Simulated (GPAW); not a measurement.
```
HfSi2N4 monolayer: work function by functional and basis
1.0
     3.00715    0.00000    0.00000
    -1.50358    2.60426    0.00000
     0.00000    0.00000   23.02610
N Si Hf
4 2 1
Direct
  0.00000 0.00000 0.34743
  0.33333 0.66667 0.44496
  0.33333 0.66667 0.55504
  0.00000 0.00000 0.65257
  0.33333 0.66667 0.36891
  0.33333 0.66667 0.63109
  0.00000 0.00000 0.50000
# method: GPAW, PAW setups; slab in vacuum (and 2 further levels or steps)
# program: GPAW 26.7.0
# settings of one run: mode pw, cutoff 500 eV, PBE, k mesh (12, 12), fermi-dirac smearing, smearing width 0.05 eV, nbands 200, dipole on, probe 5.8 Å, vac 8 Å
# cost: 10 runs, 30 min in all on 1 thread of Arm Neoverse V2, shared host (the runs of this entry)
# notes: Work functions of a gapped slab move with the place of the Fermi level in the gap; over the runs without a planted fault the highest filled level on the mesh lies 6.25 (RPBE) to 6.83 eV (vdW-DF2) under the upper vacuum level. The layer’s cell and atoms come from the relaxation; spin-orbit coupling and temperature are left out.
# work function, upper and lower face (Fermi level placed in the gap by the smearing): 5.669 and 5.661 eV
# ionisation energy from the upper face (highest filled level on the mesh): 6.37 eV
# electron affinity from the upper face (lowest empty Kohn-Sham level on the mesh): 4.87 eV
# dipole along the normal: -4.7e-4 e Å, near the numerical noise
```

[Logs are printed without paths, hosts, clocks, repeated set-up lines and the standing remarks that a program may print on its own settings, such as how far it seeks lower states.]

[Hosts, paths, dates, database ids (printed as entryN), source tags and the programs' standing remarks are cut or masked in the printed files.]
